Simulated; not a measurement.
Computed results, one entry a study. Some values are withheld and marked by numbers in brackets.

```cif
data_as
_symmetry_space_group_name_H-M 'P 1'
_symmetry_Int_Tables_number 1
_cell_length_a 3.6692
_cell_length_b 3.6692
_cell_length_c 40.7245
_cell_angle_alpha 90.000
_cell_angle_beta 90.000
_cell_angle_gamma 120.000
_cell_volume 474.83
loop_
_atom_site_label
_atom_site_type_symbol
_atom_site_fract_x
_atom_site_fract_y
_atom_site_fract_z
_atom_site_occupancy
As1 As 0.66667 0.33333 0.43954 1
As2 As 0.33333 0.66667 0.47258 1
As3 As 0.00000 0.00000 0.52742 1
As4 As 0.66667 0.33333 0.56046 1
_calc_subject 'The arsenene bilayer (AB) under a gate'
_calc_method 'plane-wave DFT, PBE-D3(BJ), built-in PAW (and 1 further level or step)'
_calc_program 'unnamed code'
_calc_settings_of_one_run 'cutoff 420 eV, 78×78×1 k-mesh, Fermi-Dirac occupations, smearing width 0.02585 eV, 2 layers, stack arsenene bilayer (AB), gates one, above, added electrons 0, PAW set soft 2, distance from the layer to a gate 4.5 Å'
_calc_cost '13 runs, 51 min in all on 4 threads of Arm Neoverse V1, shared host (the runs of this entry)'
_calc_notes 'The program’s warnings: xc potential rough in thin density. Spin-orbit coupling is left out.'
_calc_gap_with_uncharged_gates '0.0919 eV'
_calc_gate_voltage_at_11x1e13_holes_per_cm2 '[1]'
_calc_gate_voltage_at_6x1e13_electrons_per_cm2 '+3.64 V'
_calc_total_capacitance_near_9x1e13_holes_per_cm2 '2.46 µF/cm²'
```

Fill in the bracketed values.

[1] gate voltage at 11×10¹³ holes per cm² (arsenene bilayer, AB): -7.00 V. Putting 11×10¹³ holes per cm² on the layer takes -7.00 V on the gate; how far the Fermi level moves against the bands is taken for single layers without spin and with an even electron count alone.

[Logs are printed without paths, hosts, clocks, repeated set-up lines and the standing remarks that a program may print on its own settings, such as how far it seeks lower states.]

[Hosts, paths, dates, database ids (printed as entryN), source tags and the programs' standing remarks are cut or masked in the printed files.]

[Maps of the electrostatic potential energy from the program leave out the sawtooth potential of an applied field or a dipole correction, so their vacuum need not be flat; planar profiles and work functions include it.]
